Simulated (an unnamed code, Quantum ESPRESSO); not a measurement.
# Work function of W(110), 5 layers, one monolayer of Br on hollow sites, part 4 of 6

Wanted: work functions and the surface dipole of W(110), 5 layers, one monolayer of Br on hollow sites at several levels, with their cost.

Quantum ESPRESSO 7.5; plane-wave DFT, PBE, GBRV ultrasoft pseudopotentials; geometry and cross-check by the unnamed code with PAW datasets.

So far. Step 8 (SCF with pw.x: open boundaries by the effective …): The upper level is 4.005 eV against 4.005 eV from the periodic run.

### 9. Self-consistent run: Wu-Cohen, GBRV ultrasoft

The geometry stays; functional or pseudopotentials change.

Level of this step: plane-wave DFT, Wu-Cohen, GBRV ultrasoft pseudopotentials made under PBE (Quantum ESPRESSO 7.5). input_dft overrides the functional of the files.

File gbrv-wc.in:

```
&control
  prefix = 'gbrv-wc'
  outdir = './out'
  pseudo_dir = './pseudo'
  calculation = 'scf'
  tprnfor = .true.
/
&system
  ibrav = 0
  nat = 6
  ntyp = 2
  ecutwfc = 40
  ecutrho = 200
  input_dft = 'wc'
  occupations = 'smearing'
  smearing = 'mv'
  degauss = 0.02
  assume_isolated = 'esm'
  esm_bc = 'bc1'
/
&electrons
  conv_thr = 1e-07
  mixing_beta = 0.4
  electron_maxstep = 120
  mixing_mode = 'local-TF'
/
ATOMIC_SPECIES
  W   183.8400  w_pbe_v1.2.uspp.F.UPF
  Br  79.9040  br_pbe_v1.4.uspp.F.UPF
CELL_PARAMETERS angstrom
  2.23445742850000 -1.58000000000000 0.00000000000000
  2.23445742850000 1.58000000000000 0.00000000000000
  0.00000000000000 0.00000000000000 27.93782971420000
ATOMIC_POSITIONS crystal
  W   0.000000000000 0.000000000000 -0.207171790374
  W   0.500000000000 0.500000000000 -0.127192155174
  W   0.000000000000 0.000000000000 -0.047212519974
  W   0.499960624368 0.499960624368 0.033850824564
  W   -0.000006592212 -0.000006592212 0.113536906383
  Br  -0.000079499866 -0.000079499866 0.207171790374
K_POINTS automatic
  10 10 1 0 0 0
```

Command:

```sh
$ OMP_NUM_THREADS=1 mpirun -n 4 pw.x -nk 4 -in gbrv-wc.in > gbrv-wc.out
```

Output:

```text
[banner, memory and clock lines left out]
Program PWSCF v.7.5 starts
[citation notice left out]

[...]
Message from routine setup:
[...]
bravais-lattice index     =            0
     lattice parameter (alat)  =       5.1715  a.u.
     unit-cell volume          =    1331.2157 (a.u.)^3
     number of atoms/cell      =            6
     number of atomic types    =            2
     number of electrons       =        77.00
     number of Kohn-Sham states=           47
     kinetic-energy cutoff     =      40.0000  Ry
     charge density cutoff     =     200.0000  Ry
     scf convergence threshold =      1.0E-07
     mixing beta               =       0.4000
     number of iterations used =            8  local-TF  mixing
     Exchange-correlation= WC
                           (   1   4  11   4   0   0   0)

     Effective Screening Medium Method
     Boundary Conditions: Vacuum-Slab-Vacuum
     total charge in unit cell        =   0.0000
     grid points for fit at edges     =        4

[...]
PseudoPot. # 1 for W  read from file:
     ./pseudo/w_pbe_v1.2.uspp.F.UPF
     Pseudo is Ultrasoft + core correction, Zval = 14.0
     Generated by new atomic code, or converted to UPF format
     Using radial grid of  923 points,  8 beta functions with:
                l(1) =   0
                l(2) =   0
                l(3) =   0
                l(4) =   1
                l(5) =   1
                l(6) =   2
                l(7) =   2
                l(8) =   3
     Q(r) pseudized with  6 coefficients,  rinner =    1.350   1.350   1.350
                                                       1.350   1.350   1.350
                                                       1.350

     PseudoPot. # 2 for Br read from file:
     ./pseudo/br_pbe_v1.4.uspp.F.UPF
     Pseudo is Ultrasoft + core correction, Zval =  7.0
     Generated by new atomic code, or converted to UPF format
     Using radial grid of  879 points,  6 beta functions with:
                l(1) =   0
                l(2) =   0
                l(3) =   1
                l(4) =   1
                l(5) =   2
                l(6) =   2
     Q(r) pseudized with  8 coefficients,  rinner =    1.100   1.100   1.100
                                                       1.100   1.100

     atomic species   valence    mass     pseudopotential
     W                14.00   183.84000     W ( 1.00)
     Br                7.00    79.90400     Br( 1.00)

      2 Sym. Ops. (no inversion) found

[...]
number of k points=    31  Marzari-Vanderbilt smearing, width (Ry)=  0.0200
[...]
Dense  grid:    63671 G-vectors     FFT dimensions: (  24,  24, 240)

     Smooth grid:    45477 G-vectors     FFT dimensions: (  24,  24, 216)

     Initial potential from superposition of free atoms

     starting charge      76.4983, renormalised to      77.0000

     negative rho (up, down):  3.187E-01 0.000E+00
     Starting wfcs are   69 randomized atomic wfcs

     Self-consistent Calculation

     iteration #  1     ecut=    40.00 Ry     beta= 0.40
     Davidson diagonalization with overlap
     ethr =  1.00E-02,  avg # of iterations =  1.5

     negative rho (up, down):  3.277E-01 0.000E+00

     total energy              =    -840.99227140 Ry
     estimated scf accuracy    <     173.28599076 Ry

     iteration #  2     ecut=    40.00 Ry     beta= 0.40
[...]
negative rho (up, down):  3.326E-01 0.000E+00

[...]
total energy              =    -841.18898610 Ry
     estimated scf accuracy    <      25.67696733 Ry

     iteration #  3     ecut=    40.00 Ry     beta= 0.40
[...]
negative rho (up, down):  3.310E-01 0.000E+00

[...]
total energy              =    -841.69007277 Ry
     estimated scf accuracy    <      11.90730312 Ry

     iteration #  4     ecut=    40.00 Ry     beta= 0.40
[...]
negative rho (up, down):  3.458E-01 0.000E+00

[...]
total energy              =    -838.74472456 Ry
     estimated scf accuracy    <      14.94758005 Ry

     iteration #  5     ecut=    40.00 Ry     beta= 0.40
[...]
c_bands:  1 eigenvalues not converged
     c_bands:  2 eigenvalues not converged
     c_bands:  2 eigenvalues not converged
     c_bands:  3 eigenvalues not converged
     c_bands:  3 eigenvalues not converged
     c_bands:  1 eigenvalues not converged
     c_bands:  3 eigenvalues not converged
[...]
negative rho (up, down):  3.365E-01 0.000E+00

[...]
total energy              =    -842.06225852 Ry
     estimated scf accuracy    <     149.08888343 Ry

     iteration #  6     ecut=    40.00 Ry     beta= 0.40
[...]
negative rho (up, down):  3.374E-01 0.000E+00

[...]
total energy              =    -842.79609861 Ry
     estimated scf accuracy    <      31.94110272 Ry

[...]
iteration # 43     ecut=    40.00 Ry     beta= 0.40
[...]
negative rho (up, down):  3.282E-01 0.000E+00

[...]
total energy              =    -841.65106254 Ry
     estimated scf accuracy    <       0.00000053 Ry

     iteration # 44     ecut=    40.00 Ry     beta= 0.40
[...]
negative rho (up, down):  3.283E-01 0.000E+00

[...]
total energy              =    -841.65103671 Ry
     estimated scf accuracy    <       0.00000090 Ry

     iteration # 45     ecut=    40.00 Ry     beta= 0.40
[...]
negative rho (up, down):  3.283E-01 0.000E+00

[...]
total energy              =    -841.65101275 Ry
     estimated scf accuracy    <       0.00000012 Ry

     iteration # 46     ecut=    40.00 Ry     beta= 0.40
[...]
c_bands:  1 eigenvalues not converged
[...]
negative rho (up, down):  3.283E-01 0.000E+00

[...]
End of self-consistent calculation

          k = 0.0000 0.0000 0.0000 (  5641 PWs)   bands (ev):

   -78.7001 -78.6361 -78.5737 -78.4548 -78.3732 -43.4819 -43.2170 -42.8921
   -42.6761 -42.5515 -42.5268 -42.3860 -42.3571 -42.3473 -42.3310 -42.2815
   -42.1950 -42.1135 -42.0275 -41.9847 -22.8180 -13.9057 -12.9198 -11.8146
   -11.0381 -10.7754 -10.2586  -8.0696  -7.5813  -6.9203  -6.2970  -6.2590
    -6.0637  -5.9994  -5.8783  -5.4475  -5.3981  -4.5413  -4.2659  -3.9984
    -3.1767  -2.9790  -2.8413  -2.7377  -2.6321  -2.3615  -2.3083

          k = 0.0612 0.0866 0.0000 (  5671 PWs)   bands (ev):

   -78.6913 -78.6297 -78.5679 -78.4489 -78.3673 -43.4497 -43.2078 -42.9230
   -42.7049 -42.6207 -42.5396 -42.4139 -42.3969 -42.3792 -42.3630 -42.3230
   -42.2381 -42.1620 -42.0700 -42.0245 -22.6535 -13.5560 -12.6045 -11.5404
   -10.7345 -10.4205  -9.9950  -7.9911  -7.5301  -6.8913  -6.5671  -6.4154
    -6.2593  -6.0973  -5.8909  -5.7025  -5.3929  -4.9146  -4.7895  -4.0394
    -3.5978  -3.2262  -3.0977  -2.9357  -2.6653  -2.5517  -2.3561

[...]
the Fermi energy is    -4.5520 ev

!    total energy              =    -841.65098860 Ry
     estimated scf accuracy    <       0.00000004 Ry
     smearing contrib. (-TS)   =      -0.00097494 Ry
     internal energy E=F+TS    =    -841.65001366 Ry

     The total energy is F=E-TS. E is the sum of the following terms:
     one-electron contribution =   23547.33002389 Ry
     hartree contribution      =  -11800.05301857 Ry
     xc contribution           =    -231.54886850 Ry
     ewald contribution        =  -12357.37815048 Ry

     convergence has been achieved in  46 iterations

     negative rho (up, down):  3.283E-01 0.000E+00

     Forces acting on atoms (cartesian axes, Ry/au):

     atom    1 type  1   force =     0.00000010   -0.00000000    0.02405549
     atom    2 type  1   force =    -0.00000002   -0.00000000   -0.02488288
     atom    3 type  1   force =    -0.00002341    0.00000000    0.01171699
     atom    4 type  1   force =     0.00004350    0.00000000   -0.00038430
     atom    5 type  1   force =    -0.00002929   -0.00000000   -0.00270176
     atom    6 type  2   force =     0.00000912   -0.00000000   -0.00728585

     Total force =     0.037358     Total SCF correction =     0.001413

[...]
```

Hardware: 4 MPI ranks of Arm Neoverse V2, shared host.

Read from the output:

* free energy: -11451.2451 eV
* Fermi energy: -4.552 eV
* vacuum line at the lower end of the cell, over the Fermi level: 5.031 eV
* vacuum line at the upper end of the cell, over the Fermi level: 4.073 eV

The potential energy, planar mean oscillates, so the rows of the table below give means over windows of 2.22 Å about each position, cut where the curve ends. Its maxima inside the range that stand out by 2 % of the span (Å: eV): -4.7: -2.67, -2.4: -2.85, -0.2: -2.58, 2.1: -2.78, 4.5: 1.16, 5.8: 9.44. Its minima: -5.8: -15.2, -3.6: -15.7, -1.3: -15.7, 0.9: -15.6, 3.1: -15.1, 5.2: -5.88, 6.4: -5.32.

Electrostatic potential energy of an electron; zero at the Fermi level. Table of potential energy, planar mean by z; means over each step:

| z (Å) | potential energy, planar mean (eV) |
| --- | --- |
| -12.86 | 5.03 |
| -10.64 | 5.03 |
| -8.42 | 4.69 |
| -6.20 | -7.94 |
| -3.98 | -9.64 |
| -1.76 | -9.69 |
| 0.46 | -9.48 |
| 2.68 | -9.35 |
| 4.90 | -0.00384 |
| 7.12 | 1.60 |
| 9.34 | 4.07 |
| 11.56 | 4.07 |
| 13.78 | 4.07 |

The upper face goes from 4.005 eV (PBE, GBRV) to 4.073 eV, a change of +0.068 eV.

### 10. SCF with pw.x: PW91, GBRV ultrasoft

Level of this step: plane-wave DFT, PW91, GBRV ultrasoft pseudopotentials made under PBE (Quantum ESPRESSO 7.5). input_dft overrides the functional of the files.

gbrv-pw91.in is the input of step 9 with these lines changed:

```diff
@@ -1,3 +1,3 @@
 &control
-  prefix = 'gbrv-wc'
+  prefix = 'gbrv-pw91'
   outdir = './out'
@@ -13,3 +13,3 @@
   ecutrho = 200
-  input_dft = 'wc'
+  input_dft = 'pw91'
   occupations = 'smearing'
```

Command:

```sh
$ OMP_NUM_THREADS=1 mpirun -n 4 pw.x -nk 4 -in gbrv-pw91.in > gbrv-pw91.out
```

Output:

```text
[banner, memory and clock lines left out]
Program PWSCF v.7.5 starts
[citation notice left out]

[...]
Message from routine setup:
[...]
bravais-lattice index     =            0
     lattice parameter (alat)  =       5.1715  a.u.
     unit-cell volume          =    1331.2157 (a.u.)^3
     number of atoms/cell      =            6
     number of atomic types    =            2
     number of electrons       =        77.00
     number of Kohn-Sham states=           47
     kinetic-energy cutoff     =      40.0000  Ry
     charge density cutoff     =     200.0000  Ry
     scf convergence threshold =      1.0E-07
     mixing beta               =       0.4000
     number of iterations used =            8  local-TF  mixing
     Exchange-correlation= PW91
                           (   1   4   2   2   0   0   0)

     Effective Screening Medium Method
     Boundary Conditions: Vacuum-Slab-Vacuum
     total charge in unit cell        =   0.0000
     grid points for fit at edges     =        4

[...]
PseudoPot. # 1 for W  read from file:
     ./pseudo/w_pbe_v1.2.uspp.F.UPF
     Pseudo is Ultrasoft + core correction, Zval = 14.0
     Generated by new atomic code, or converted to UPF format
     Using radial grid of  923 points,  8 beta functions with:
                l(1) =   0
                l(2) =   0
                l(3) =   0
                l(4) =   1
                l(5) =   1
                l(6) =   2
                l(7) =   2
                l(8) =   3
     Q(r) pseudized with  6 coefficients,  rinner =    1.350   1.350   1.350
                                                       1.350   1.350   1.350
                                                       1.350

     PseudoPot. # 2 for Br read from file:
     ./pseudo/br_pbe_v1.4.uspp.F.UPF
     Pseudo is Ultrasoft + core correction, Zval =  7.0
     Generated by new atomic code, or converted to UPF format
     Using radial grid of  879 points,  6 beta functions with:
                l(1) =   0
                l(2) =   0
                l(3) =   1
                l(4) =   1
                l(5) =   2
                l(6) =   2
     Q(r) pseudized with  8 coefficients,  rinner =    1.100   1.100   1.100
                                                       1.100   1.100

     atomic species   valence    mass     pseudopotential
     W                14.00   183.84000     W ( 1.00)
     Br                7.00    79.90400     Br( 1.00)

      2 Sym. Ops. (no inversion) found

[...]
number of k points=    31  Marzari-Vanderbilt smearing, width (Ry)=  0.0200
[...]
Dense  grid:    63671 G-vectors     FFT dimensions: (  24,  24, 240)

     Smooth grid:    45477 G-vectors     FFT dimensions: (  24,  24, 216)

     Initial potential from superposition of free atoms

     starting charge      76.4983, renormalised to      77.0000

     negative rho (up, down):  3.187E-01 0.000E+00
     Starting wfcs are   69 randomized atomic wfcs

     Self-consistent Calculation

     iteration #  1     ecut=    40.00 Ry     beta= 0.40
     Davidson diagonalization with overlap
     ethr =  1.00E-02,  avg # of iterations =  1.5

     negative rho (up, down):  3.284E-01 0.000E+00

     total energy              =    -842.57859433 Ry
     estimated scf accuracy    <     176.28319161 Ry

     iteration #  2     ecut=    40.00 Ry     beta= 0.40
[...]
negative rho (up, down):  3.334E-01 0.000E+00

[...]
total energy              =    -842.82983576 Ry
     estimated scf accuracy    <      25.06083555 Ry

     iteration #  3     ecut=    40.00 Ry     beta= 0.40
[...]
negative rho (up, down):  3.321E-01 0.000E+00

[...]
total energy              =    -843.22934586 Ry
     estimated scf accuracy    <      12.01844522 Ry

     iteration #  4     ecut=    40.00 Ry     beta= 0.40
[...]
negative rho (up, down):  3.454E-01 0.000E+00

[...]
total energy              =    -840.36586902 Ry
     estimated scf accuracy    <      14.10482710 Ry

     iteration #  5     ecut=    40.00 Ry     beta= 0.40
[...]
c_bands:  2 eigenvalues not converged
[...]
negative rho (up, down):  3.355E-01 0.000E+00

[...]
total energy              =    -842.99705022 Ry
     estimated scf accuracy    <     212.56476619 Ry

     iteration #  6     ecut=    40.00 Ry     beta= 0.40
[...]
negative rho (up, down):  3.361E-01 0.000E+00

[...]
total energy              =    -844.16990494 Ry
     estimated scf accuracy    <      25.76247064 Ry

[...]
iteration # 45     ecut=    40.00 Ry     beta= 0.40
[...]
negative rho (up, down):  3.284E-01 0.000E+00

[...]
total energy              =    -843.28524613 Ry
     estimated scf accuracy    <       0.00000375 Ry

     iteration # 46     ecut=    40.00 Ry     beta= 0.40
[...]
negative rho (up, down):  3.284E-01 0.000E+00

[...]
total energy              =    -843.28521218 Ry
     estimated scf accuracy    <       0.00000055 Ry

     iteration # 47     ecut=    40.00 Ry     beta= 0.40
[...]
negative rho (up, down):  3.284E-01 0.000E+00

[...]
total energy              =    -843.28519991 Ry
     estimated scf accuracy    <       0.00000016 Ry

     iteration # 48     ecut=    40.00 Ry     beta= 0.40
[...]
negative rho (up, down):  3.284E-01 0.000E+00

[...]
End of self-consistent calculation

          k = 0.0000 0.0000 0.0000 (  5641 PWs)   bands (ev):

   -78.7844 -78.7211 -78.6597 -78.5301 -78.4582 -43.5209 -43.2578 -42.9342
   -42.7229 -42.5969 -42.5746 -42.4349 -42.4065 -42.3963 -42.3809 -42.3325
   -42.2366 -42.1635 -42.0679 -42.0351 -22.7601 -13.8326 -12.8482 -11.7456
   -10.9729 -10.7108 -10.2071  -8.0266  -7.5407  -6.8830  -6.2631  -6.2133
    -6.0224  -5.9663  -5.8406  -5.4161  -5.3527  -4.5152  -4.2202  -3.9775
    -3.1431  -2.9307  -2.7971  -2.6913  -2.6092  -2.2716  -2.2417

          k = 0.0612 0.0866 0.0000 (  5671 PWs)   bands (ev):

   -78.7757 -78.7147 -78.6540 -78.5242 -78.4523 -43.4890 -43.2487 -42.9652
   -42.7512 -42.6661 -42.5869 -42.4621 -42.4458 -42.4278 -42.4124 -42.3734
   -42.2799 -42.2116 -42.1103 -42.0746 -22.5964 -13.4838 -12.5335 -11.4719
   -10.6704 -10.3572  -9.9443  -7.9478  -7.4886  -6.8527  -6.5221  -6.3742
    -6.2230  -6.0614  -5.8501  -5.6647  -5.3571  -4.8823  -4.7441  -4.0087
    -3.5641  -3.1790  -3.0517  -2.8930  -2.6235  -2.5097  -2.3177

[...]
the Fermi energy is    -4.5106 ev

!    total energy              =    -843.28518954 Ry
     estimated scf accuracy    <       0.00000005 Ry
     smearing contrib. (-TS)   =      -0.00098243 Ry
     internal energy E=F+TS    =    -843.28420711 Ry

     The total energy is F=E-TS. E is the sum of the following terms:
     one-electron contribution =   23547.38158701 Ry
     hartree contribution      =  -11800.00312129 Ry
     xc contribution           =    -233.28452235 Ry
     ewald contribution        =  -12357.37815048 Ry

     convergence has been achieved in  48 iterations

     negative rho (up, down):  3.284E-01 0.000E+00

     Forces acting on atoms (cartesian axes, Ry/au):

     atom    1 type  1   force =    -0.00000006    0.00000000    0.01235843
     atom    2 type  1   force =     0.00000119    0.00000000   -0.02503015
     atom    3 type  1   force =    -0.00002366    0.00000000    0.01182314
     atom    4 type  1   force =     0.00004458    0.00000000   -0.00073793
     atom    5 type  1   force =    -0.00002921    0.00000000    0.00024930
     atom    6 type  2   force =     0.00000715    0.00000000    0.00172379

     Total force =     0.030374     Total SCF correction =     0.001191

[...]
```

This step gave:

- free energy: -11473.4795 eV
- Fermi energy: -4.511 eV
- vacuum line at the lower end of the cell, over the Fermi level: 4.963 eV
- vacuum line at the upper end of the cell, over the Fermi level: 4.058 eV

The potential energy, planar mean oscillates, so the rows of the table below give means over windows of 2.22 Å about each position, cut where the curve ends. Its maxima inside the range that stand out by 2 % of the span (Å: eV): -4.7: -2.79, -2.4: -2.97, -0.2: -2.70, 2.1: -2.90, 4.5: 1.01, 5.8: 9.42. Its minima: -5.8: -15.2, -3.6: -15.8, -1.3: -15.8, 0.9: -15.7, 3.1: -15.1, 5.2: -5.94, 6.4: -5.35.

Electrostatic potential energy of an electron; zero at the Fermi level. Potential energy, planar mean against z; means over each step:

z (Å), potential energy, planar mean (eV) and a bar from the least value:
```
   -12.86        5.0 ##############################
   -10.64        5.0 ##############################
    -8.42        4.6 #############################
    -6.20       -8.0 ####
    -3.98       -9.7 
    -1.76       -9.8 
     0.46       -9.6 
     2.68       -9.5 #
     4.90       -0.1 ####################
     7.12        1.6 #######################
     9.34        4.1 ############################
    11.56        4.1 ############################
    13.78        4.1 ############################
```

The upper face goes from 4.005 eV (PBE, GBRV) to 4.058 eV, a change of +0.053 eV.

(Part 4 of 6 ends here.)

[Logs are printed without paths, hosts, clocks, repeated set-up lines and the standing remarks that a program may print on its own settings, such as how far it seeks lower states.]

[Hosts, paths, dates, database ids (printed as entryN), source tags and the programs' standing remarks are cut or masked in the printed files.]

[Maps of the electrostatic potential energy from the unnamed code leave out the sawtooth potential of an applied field or a dipole correction, so their vacuum need not be flat; planar profiles and work functions include it.]
